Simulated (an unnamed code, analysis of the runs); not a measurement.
# Scatterers in a linear Tc chain, part 5 of 6

Which defect blocks the current most, and in which spin?

unnamed code; DFT RPBE, plane waves, PAW; relaxation of a chain's period (the session's first sound run).

So far, transmission at the energy nearest the Fermi level, one spin: step 5 (transmission, 13 atoms, defect S set into the chain) 0.613; step 8 (transmission between the leads, 14 atoms, defect HH set into the chain) 1.04.

## Step 10: Relaxing the junction, 12 atoms, defect one Tc replaced by Te

This step: DFT RPBE, plane waves, PAW; relaxation of a junction in a chain, ends held (unnamed code).

System of this step: linear Tc chain, one Tc replaced by Te. The cell holds 12 atoms: 11 Tc and 1 Te. Cell: a = 7.500 Å, b = 7.500 Å, c = 26.009 Å, α = 90.0°, β = 90.0°, γ = 90.0°. Regions: held atoms, 7 atoms (7 Tc); free atoms, 5 atoms (4 Tc and 1 Te). Vacuum lies along a and b. The structure's axis is c.

5 atoms at the defect are free to relax, while 7 stay where the perfect chain has them, so that the ends still repeat as a lead.

Contents of input.yaml:

```yaml
crystal:
  lattice:
    - [7.5, 0.0, 0.0]
    - [0.0, 7.5, 0.0]
    - [0.0, 0.0, 26.0090045089]
  atoms:
    - { symbol: Tc, position: [0.5, 0.5, 0.0] }
    - { symbol: Tc, position: [0.5, 0.5, 0.083852384] }
    - { symbol: Tc, position: [0.5, 0.5, 0.167704769] }
    - { symbol: Tc, position: [0.5, 0.5, 0.251557153] }
    - { symbol: Tc, position: [0.5, 0.5, 0.335409537] }
    - { symbol: Tc, position: [0.5, 0.5, 0.419261922] }
    - { symbol: Te, position: [0.5, 0.5, 0.5] }
    - { symbol: Tc, position: [0.5, 0.5, 0.580738078] }
    - { symbol: Tc, position: [0.5, 0.5, 0.664590463] }
    - { symbol: Tc, position: [0.5, 0.5, 0.748442847] }
    - { symbol: Tc, position: [0.5, 0.5, 0.832295231] }
    - { symbol: Tc, position: [0.5, 0.5, 0.916147616] }
kpoints:
  mp_grid: { grid: [1, 1, 3] }
scf:
  occupations: { method: fermi_dirac, width: 0.05 }
hamiltonian:
  xc: rpbe
relax:
  constraints: [{ sites: [0, 1, 2, 3, 9, 10, 11] }]
  f_tol: 0.03
  max_steps: 40
```

Run with:

```sh
$ dft run input.yaml --threads 4 --pin off --max-ram 8192MiB --backend cpu --events-out ev --progress --plain --runs-dir out
```

Numbers of over 12 decimals in the logs are rounded to 6 here.

What it wrote:

```text
[...]
Crystal: 12 atoms, lattice volume = 1463.007 Å³
Basis set: ecut = 500 eV, 37279 PW (Γ), exchange–correlation on 120×120×384 points (8 copies of the dense FFT grid, shifted against one another)
Bands: 109, of which v1, the nominal top of the filled ones, is band 91 counted from 1 (90 counted from 0)
Symmetry: 16 space group operations
[...]
k-points: 2 of 3
[...]
SCF iter   1: F=—  HF=-66409.514137 eV  |F-HF|=—  |Δ(HF+E_count)|=         —  Δρ=3.91e-2  dr2=4.94e1  ethr=3.10e-3  ⟨swp⟩=6.5  Hψ=780  notcnv=0
[...]
SCF iter  10: F=-66397.191154 eV  HF=-66397.191159 eV  |F-HF|=4.75e-6  |Δ(HF+E_count)|=   4.64e-6  Δρ=1.19e-5  dr2=6.13e-6  ethr=1.24e-8  ⟨swp⟩=3.5  Hψ=765  notcnv=0
SCF 1 converged in 10 iterations: F = -66397.191154 eV  dr2 = 6.13e-6
[...]
relax step   1: F+E_penalty+E_count = -66397.19115419 eV  Δ(F+E_penalty+E_count) = +0.000e0 eV  max|allowed force component| = 1.501e1 eV/Å  Δτ_max = 0.0000 Å  (10 SCF iters, dr2 threshold 2.25e-5 eV, accepted)
[...]
SCF iter   1: F=—  HF=-66401.563078 eV  |F-HF|=—  |Δ(HF+E_count)|=         —  Δρ=1.76e-2  dr2=1.79e1  ethr=3.10e-3  ⟨swp⟩=5.0  Hψ=544  notcnv=0  defer=1
[...]
SCF iter   8: F=-66400.954583 eV  HF=-66400.954609 eV  |F-HF|=2.56e-5  |Δ(HF+E_count)|=   2.85e-5  Δρ=3.25e-5  dr2=3.24e-5  ethr=5.52e-8  ⟨swp⟩=3.0  Hψ=760  notcnv=0
SCF 2 converged in 8 iterations: F = -66400.954583 eV  dr2 = 3.24e-5
[...]
relax step   2: F+E_penalty+E_count = -66400.95458325 eV  Δ(F+E_penalty+E_count) = -3.763e0 eV  max|allowed force component| = 4.941e0 eV/Å  Δτ_max = 0.1949 Å  (8 SCF iters, dr2 threshold 1.00e-4 eV, accepted)
[...]
SCF iter   7: F=-66401.266857 eV  HF=-66401.266861 eV  |F-HF|=3.77e-6  |Δ(HF+E_count)|=   1.88e-6  Δρ=1.91e-5  dr2=8.05e-6  ethr=5.52e-8  ⟨swp⟩=3.0  Hψ=746  notcnv=0
SCF 3 converged in 7 iterations: F = -66401.266857 eV  dr2 = 8.05e-6
relax step   3: F+E_penalty+E_count = -66401.26685688 eV  Δ(F+E_penalty+E_count) = -3.123e-1 eV  max|allowed force component| = 3.220e0 eV/Å  Δτ_max = 0.1064 Å  (7 SCF iters, dr2 threshold 1.00e-4 eV, accepted)
[...]
relax step   4: F+E_penalty+E_count = -66401.25556305 eV  Δ(F+E_penalty+E_count) = +1.129e-2 eV  max|allowed force component| = 1.888e0 eV/Å  Δτ_max = 0.1296 Å  (8 SCF iters, dr2 threshold 1.00e-4 eV, rejected (line search))
[...]
relax step   5: F+E_penalty+E_count = -66401.43871494 eV  Δ(F+E_penalty+E_count) = -1.719e-1 eV  max|allowed force component| = 1.756e-1 eV/Å  Δτ_max = 0.0515 Å  (10 SCF iters, accepted)
[...]
relax step   6: F+E_penalty+E_count = -66401.43987567 eV  Δ(F+E_penalty+E_count) = -1.161e-3 eV  max|allowed force component| = 3.067e-3 eV/Å  Δτ_max = 0.0059 Å  (6 SCF iters, dr2 threshold 1.93e-6 eV, accepted)
[...]
SCF iter   4: F=-66401.439877 eV  HF=-66401.439877 eV  |F-HF|=4.98e-8  |Δ(HF+E_count)|=   4.84e-8  Δρ=1.27e-6  dr2=6.00e-8  ethr=5.52e-11  ⟨swp⟩=3.5  Hψ=702  notcnv=0
SCF 7 converged in 4 iterations: F = -66401.439877 eV  dr2 = 6.00e-8
relax step   7: F+E_penalty+E_count = -66401.43987656 eV  Δ(F+E_penalty+E_count) = -8.943e-7 eV  max|allowed force component| = 3.290e-3 eV/Å  Δτ_max = 0.0000 Å  (4 SCF iters, accepted)
NSCF: frozen V_eff on 2 k-points
the band table was solved once a step of the walk had ended and its energy, with any forces and stress, was formed, with the checks that follow a solve (959 applications of the Hamiltonian). They found nothing against the state; the energy, forces and stress were not computed again (output.eigenvalues in the input reference)
SCF converged after 4 iterations
Free energy (F): -66401.439877 eV
[...]
Internal energy: -66401.273752 eV  (E = F + TS)
E sigma→0 (E₀):  -66401.356814 eV
Entropy (-TS):   -0.166125 eV (-13.844 meV/atom)
Fermi energy:    -1.415250 eV
[...]
--- Forces (eV/Å), atoms counted from 1 ---
  atom   1  Tc     0.00000000     0.00000000     0.00000000
  atom   2  Tc     0.00000000     0.00000000     0.88083341
  atom   3  Tc     0.00000000     0.00000000    -0.94626933
  atom   4  Tc     0.00000000     0.00000000    -3.09464183
  atom   5  Tc     0.00000000     0.00000000    -0.00328960
  atom   6  Tc     0.00000000     0.00000000    -0.00313935
  atom   7  Te     0.00000000     0.00000000     0.00000000
  atom   8  Tc     0.00000000     0.00000000     0.00313935
  atom   9  Tc     0.00000000     0.00000000     0.00328960
  atom  10  Tc     0.00000000     0.00000000     3.09464183
  atom  11  Tc     0.00000000     0.00000000     0.94626933
  atom  12  Tc     0.00000000     0.00000000    -0.88083341
  max |Σ_I F_I| component: 5.55e-16 eV/Å
--- Band table (eV) ---
  k-point 0: bands = [... 87 lower, -1.7811, -1.4988, -1.4925, -1.4231, -1.2356, -1.2317, -1.0874, -0.9759, ... 14 higher]
  k-point 1: bands = [... 87 lower, -1.5846, -1.5846, -1.4943, -1.4885, -1.2402, -1.2357, -1.0726, -0.9378, ... 14 higher]
--- Relaxed structure (7 steps of the walk, 6 accepted, 0 SCFs on fresh bases) ---
  F+E_penalty+E_count = -66401.43987656 eV   max|allowed force component| = 3.290e-3 eV/Å
  atoms:
    - { symbol: Tc, position: [0.5, 0.5, 0.0] }
    - { symbol: Tc, position: [0.5, 0.5, 0.083852] }
    - { symbol: Tc, position: [0.5, 0.5, 0.167705] }
    - { symbol: Tc, position: [0.5, 0.5, 0.251557] }
    - { symbol: Tc, position: [0.5, 0.5, 0.333064] }
    - { symbol: Tc, position: [0.5, 0.5, 0.407596] }
    - { symbol: Te, position: [0.5, 0.5, 0.500000] }
    - { symbol: Tc, position: [0.5, 0.5, 0.592404] }
    - { symbol: Tc, position: [0.5, 0.5, 0.666936] }
    - { symbol: Tc, position: [0.5, 0.5, 0.748443] }
    - { symbol: Tc, position: [0.5, 0.5, 0.832295] }
    - { symbol: Tc, position: [0.5, 0.5, 0.916148] }
```

It took 41 s on 4 threads of Arm Neoverse V2, shared host; peak memory 2.5 GiB.

Relaxation path:

```tsv
step	energy less that of the first step (eV)	largest force component (eV/Å)
1	0.0000	15.0150
2	-3.7634	4.9405
3	-4.0757	3.2197
4	-4.0644	1.8878
5	-4.2476	0.1756
6	-4.2487	0.0031
7	-4.2487	0.0033
```

Relaxation step 4 was tried and not accepted.

The run keeps the 16 symmetry operations that it works with, so distortions that break them were not tested.

The atoms that moved most (Å):

```tsv
atom	dx	dy	dz	length
Tc6	0.000	0.000	-0.303	0.303
Tc8	0.000	0.000	0.303	0.303
Tc5	0.000	0.000	-0.061	0.061
Tc9	0.000	0.000	0.061	0.061
```

This step gave:

| Property | Result |
| --- | --- |
| energy at zero smearing | -66401.3568 eV |

The largest force component on a free atom ends at 0.003 eV/Å, under the limit of 0.03. Te ends nearest to Tc at 2.40 Å and Tc at 2.40 Å.

## Step 11: Transmission, 12 atoms, defect one Tc replaced by Te

This step: DFT RPBE, plane waves, PAW; transmission of a junction in a chain (unnamed code).

The transmission is computed for this geometry in the same way.

Contents of input.yaml:

```yaml
crystal:
  lattice:
    - [7.5, 0.0, 0.0]
    - [0.0, 7.5, 0.0]
    - [0.0, 0.0, 26.0090045089]
  atoms:
    - { symbol: Tc, position: [0.5, 0.5, 0.0] }
    - { symbol: Tc, position: [0.5, 0.5, 0.083852384] }
    - { symbol: Tc, position: [0.5, 0.5, 0.167704769] }
    - { symbol: Tc, position: [0.5, 0.5, 0.251557153] }
    - { symbol: Tc, position: [0.5, 0.5, 0.3330642418] }
    - { symbol: Tc, position: [0.5, 0.5, 0.4075955306] }
    - { symbol: Te, position: [0.5, 0.5, 0.5] }
    - { symbol: Tc, position: [0.5, 0.5, 0.5924044694] }
    - { symbol: Tc, position: [0.5, 0.5, 0.6669357582] }
    - { symbol: Tc, position: [0.5, 0.5, 0.748442847] }
    - { symbol: Tc, position: [0.5, 0.5, 0.832295231] }
    - { symbol: Tc, position: [0.5, 0.5, 0.916147616] }
kpoints:
  mp_grid: { grid: [1, 1, 5] }
scf:
  occupations: { method: fermi_dirac, width: 0.05 }
hamiltonian:
  xc: rpbe
output:
  transmission:
    e_range: [-2, 2]
    de: 0.035
    kmesh: [1, 1]
    reduced_basis: true
    leads: [[11, 0]]
  dos: { projected: true, e_range: [-4, 3] }
  write_potential: true
  write_density: true
  volumetric_format: npy
```

What it wrote:

```text
[...]
Crystal: 12 atoms, lattice volume = 1463.007 Å³
Basis set: ecut = 500 eV, 37279 PW (Γ)
Bands: 109, of which v1, the nominal top of the filled ones, is band 91 counted from 1 (90 counted from 0)
Symmetry: 16 space group operations
[...]
k-points: 3 of 5
[...]
SCF iter   1: F=—  HF=-66414.204187 eV  |F-HF|=—  |Δ(HF+E_count)|=         —  Δρ=3.92e-2  dr2=6.79e1  ethr=3.10e-3  ⟨swp⟩=6.3  Hψ=1282  notcnv=0
[...]
SCF iter  13: F=-66401.436650 eV  HF=-66401.436650 eV  |F-HF|=3.92e-8  |Δ(HF+E_count)|=   4.02e-9  Δρ=1.04e-6  dr2=4.79e-8  ethr=5.52e-11  ⟨swp⟩=10.7  Hψ=989  notcnv=0
SCF 1 converged in 13 iterations: F = -66401.436650 eV  dr2 = 4.79e-8
[...]
transmission: 35 of 210 steps passed
transmission: 70 of 210 steps passed
[...]
transmission: 210 of 210 steps passed
[...]
SCF converged after 13 iterations
Free energy (F): -66401.436650 eV
[...]
Internal energy: -66401.263487 eV  (E = F + TS)
E sigma→0 (E₀):  -66401.350069 eV
Entropy (-TS):   -0.173163 eV (-14.430 meV/atom)
Fermi energy:    -1.419549 eV
[...]
--- Band table (eV) ---
  k-point 0: bands = [... 87 lower, -1.7862, -1.5043, -1.4980, -1.4254, -1.2409, -1.2370, -1.0944, -0.9793, ... 14 higher]
  k-point 1: bands = [... 87 lower, -1.7475, -1.5353, -1.5022, -1.4962, -1.2431, -1.2389, -1.0871, -0.9452, ... 14 higher]
  k-point 2: bands = [... 87 lower, -1.5299, -1.5299, -1.4988, -1.4932, -1.2466, -1.2419, -1.0765, -0.9425, ... 14 higher]
--- Transmission ---
  basis      : 593 plane waves across, 35 finite elements along
  points     : 1, standing for a mesh of 1 x 1
[...]
filled         : 60.6 meV under the level at which it is neutral
    channels       : 6.000000e0 a spin
[...]
junction   : crystal 0 to crystal 0, 0.54 to 24.37 Å
    transmission   : 1.192957e0 a spin
[...]
conductance    : 1.6413e14 S/m² at 300 K (1.6411e14 on every other energy)
[...]
resistance     : 4.8827e-3 Ω µm² beyond half of each lead's own
```

Elapsed: 56 s, on 4 threads; peak memory 3.4 GiB; 3.4 min of CPU time.

This step gave:

```
energy at zero smearing                                      : -66401.3501 eV
transmission at the energy nearest the Fermi level, one spin : 1.193
step of the lead's Hamiltonian                               : 4.5 meV
conductance of the junction                                  : 1.192 G₀
```

Transmission, one spin against energy, zero at the Fermi level:

```tsv
energy (eV)	transmission, one spin
-2.00	1.58
-1.90	1.77
-1.79	1.94
-1.69	2.02
-1.65	2.02
-1.58	1.98
-1.48	1.86
-1.37	1.82
-1.33	1.86
-1.23	1.79
-1.12	1.69
-1.02	1.59
-0.92	1.50
-0.81	1.43
-0.70	1.38
-0.60	1.33
-0.49	1.30
-0.39	1.27
-0.28	1.25
-0.18	1.23
-0.07	1.21
-0.01	1.19
0.07	1.18
0.17	1.15
0.28	1.12
0.38	1.09
0.48	1.06
0.59	1.03
0.69	0.998
0.80	0.965
0.91	0.939
1.01	0.919
1.11	0.903
1.22	0.892
1.36	0.886
1.47	0.889
1.57	0.898
1.68	0.914
1.78	0.937
1.89	0.967
1.99	1.00
```

The open channels of the lead, one spin by energy, zero at the Fermi level:

energy (eV), open channels of the lead, one spin and a bar from the least value:
```
   -2.000       3.00 
   -1.895       3.00 
   -1.790       3.00 
   -1.685       3.00 
   -1.615       3.00 
   -1.510       3.00 
   -1.405       3.00 
   -1.300       4.00 ##########
   -1.195       6.00 ##############################
   -1.090       6.00 ##############################
   -0.985       6.00 ##############################
   -0.915       6.00 ##############################
   -0.810       6.00 ##############################
   -0.705       6.00 ##############################
   -0.600       6.00 ##############################
   -0.495       6.00 ##############################
   -0.390       6.00 ##############################
   -0.285       6.00 ##############################
   -0.215       6.00 ##############################
   -0.110       6.00 ##############################
   -0.005       6.00 ##############################
    0.100       6.00 ##############################
    0.205       6.00 ##############################
    0.310       6.00 ##############################
    0.415       6.00 ##############################
    0.485       6.00 ##############################
    0.590       6.00 ##############################
    0.695       6.00 ##############################
    0.800       6.00 ##############################
    0.905       4.00 ##########
    1.010       4.00 ##########
    1.115       4.00 ##########
    1.185       4.00 ##########
    1.290       4.00 ##########
    1.395       4.00 ##########
    1.500       4.00 ##########
    1.605       4.00 ##########
    1.710       4.00 ##########
    1.815       4.00 ##########
    1.885       4.00 ##########
```

Projected DOS an atom over height of the atomic layer and energy from the Fermi level. Layers: Tc Tc Tc Tc Tc Tc Te Tc Tc Tc Tc Tc (hydrogen named only where alone); broadened by a Gaussian of 0.15 eV, since few k-points sample the long cell.

Values in states/eV, 22 rows by 12 columns, each cell a mean:
```
0.57 0.63 0.32 0.18 0.50 0.52 0.09 0.52 0.50 0.18 0.32 0.63
0.28 0.89 1.10 0.26 0.57 0.65 0.11 0.65 0.57 0.26 1.10 0.89
1.57 1.87 2.68 2.10 1.66 1.28 0.52 1.28 1.66 2.10 2.68 1.87
3.02 2.66 3.32 3.29 2.92 2.44 0.53 2.44 2.92 3.29 3.32 2.66
2.93 2.09 2.19 1.68 2.04 2.56 0.16 2.56 2.04 1.68 2.19 2.09
1.58 1.77 2.38 1.18 1.36 2.52 0.28 2.52 1.36 1.18 2.38 1.77
2.44 1.91 2.17 2.62 1.08 2.55 0.94 2.55 1.08 2.62 2.17 1.91
1.88 2.77 1.45 3.50 0.61 2.27 0.61 2.27 0.61 3.50 1.45 2.77
3.24 1.95 2.14 3.50 0.57 1.76 0.31 1.76 0.57 3.50 2.14 1.95
2.36 2.44 2.95 2.43 0.68 0.93 1.12 0.93 0.68 2.43 2.95 2.44
2.91 4.65 4.12 2.28 0.91 0.82 1.66 0.82 0.91 2.28 4.12 4.65
2.61 3.17 2.27 1.71 1.70 1.15 1.35 1.15 1.70 1.71 2.27 3.17
0.94 0.83 0.94 1.74 5.76 3.45 2.08 3.45 5.76 1.74 0.94 0.83
0.75 0.68 0.69 1.32 3.49 2.34 2.42 2.34 3.49 1.32 0.69 0.68
0.37 0.34 0.30 0.46 0.47 0.48 1.20 0.48 0.47 0.46 0.30 0.34
1.40 0.39 0.86 1.15 0.39 0.81 1.24 0.81 0.39 1.15 0.86 0.39
1.44 0.38 0.82 1.21 0.31 0.76 1.33 0.76 0.31 1.21 0.82 0.38
0.31 0.23 0.37 0.32 0.14 0.24 0.46 0.24 0.14 0.32 0.37 0.23
0.09 1.09 1.81 0.55 0.24 0.53 0.33 0.53 0.24 0.55 1.81 1.09
0.19 1.23 1.97 0.61 0.26 0.59 0.41 0.59 0.26 0.61 1.97 1.23
1.42 1.40 1.00 0.25 0.20 0.33 0.33 0.33 0.20 0.25 1.00 1.40
3.09 2.62 1.42 0.24 0.24 0.41 0.34 0.41 0.24 0.24 1.42 2.62
```
Columns: height of the atomic layer (Å) from 0 to 23.8 (not evenly spaced); rows upwards: energy from the Fermi level (eV) from -3.98 to 1.47.

The conductance is 1.19 G₀, with 6 channels a spin open in the lead. The lead's Hamiltonian steps by 4.5 meV, which the program lets pass, though it counts in the error estimate.

## Step 12: Landauer integrals, 12 atoms

This step: Landauer integrals over the computed T(E), interpolated linearly between its energies (analysis of the runs above).

This step gave:

```
conductance at 300 K, interpolated from T(E) : 1.192 G₀
thermopower at 300 K                         : 1.372 μV/K
Lorenz number over L0                        : 0.9986
```

T(E) held rigid; rough near sharp steps of T(E). Table of conductance at 300 K by shift of the leads' level:

```tsv
shift of the leads' level (eV)	conductance at 300 K (G₀)
-1.6	1.99
-1.4	1.81
-1.2	1.76
-1.0	1.57
-0.8	1.43
-0.6	1.33
-0.4	1.28
-0.2	1.23
0.0	1.19
0.2	1.14
0.4	1.08
0.6	1.02
0.8	0.967
1.0	0.921
1.2	0.894
1.4	0.887
1.6	0.903
```

T(E) held rigid; rough near sharp steps of T(E). The thermopower at 300 K by shift of the leads' level:

shift of the leads' level (eV), thermopower at 300 K (μV/K) and a bar from the least value:
```
    -1.65       0.51 ##########
    -1.55       3.48 ##########################
    -1.40       0.28 #########
    -1.30       1.08 #############
    -1.20       3.86 ############################
    -1.10       4.28 ##############################
    -0.95       3.77 ###########################
    -0.85       3.24 ########################
    -0.75       2.70 ######################
    -0.65       2.21 ###################
    -0.50       1.63 ################
    -0.40       1.38 ###############
    -0.30       1.23 ##############
    -0.15       1.19 ##############
    -0.05       1.29 ##############
     0.05       1.47 ###############
     0.15       1.68 ################
     0.30       1.94 ##################
     0.40       2.05 ##################
     0.50       2.09 ##################
     0.65       1.93 #################
     0.75       2.23 ###################
     0.85       1.96 ##################
     0.95       1.58 ################
     1.10       1.09 #############
     1.20       0.70 ###########
     1.30       0.29 #########
     1.40      -0.16 ######
     1.55      -0.87 ###
     1.65      -1.36
```

The two levels move by half the bias each and T(E) is held rigid. The current from the zero-bias T(E) by bias:

```tsv
bias (V)	current from the zero-bias T(E) (μA)
0.000	0
0.100	9.23
0.200	18.5
0.300	27.7
0.400	36.9
0.500	46.1
0.600	55.2
0.700	64.4
0.800	73.5
0.900	82.7
1.000	91.8
1.100	101
1.200	110
1.300	119
1.400	128
1.500	138
1.600	147
1.700	156
1.800	165
1.900	175
2.000	185
```

The thermopower is 1.37 μV/K. The Lorenz ratio is 1.00, where the Wiedemann-Franz law gives 1. Moving the level by up to 0.1 eV either way gives 1.2 to 1.6 μV/K.

(Part 5 of 6 ends here.)

[Logs are printed without paths, hosts, clocks, repeated set-up lines and the standing remarks that a program may print on its own settings, such as how far it seeks lower states.]

[Hosts, paths, dates, database ids (printed as entryN), source tags and the programs' standing remarks are cut or masked in the printed files.]
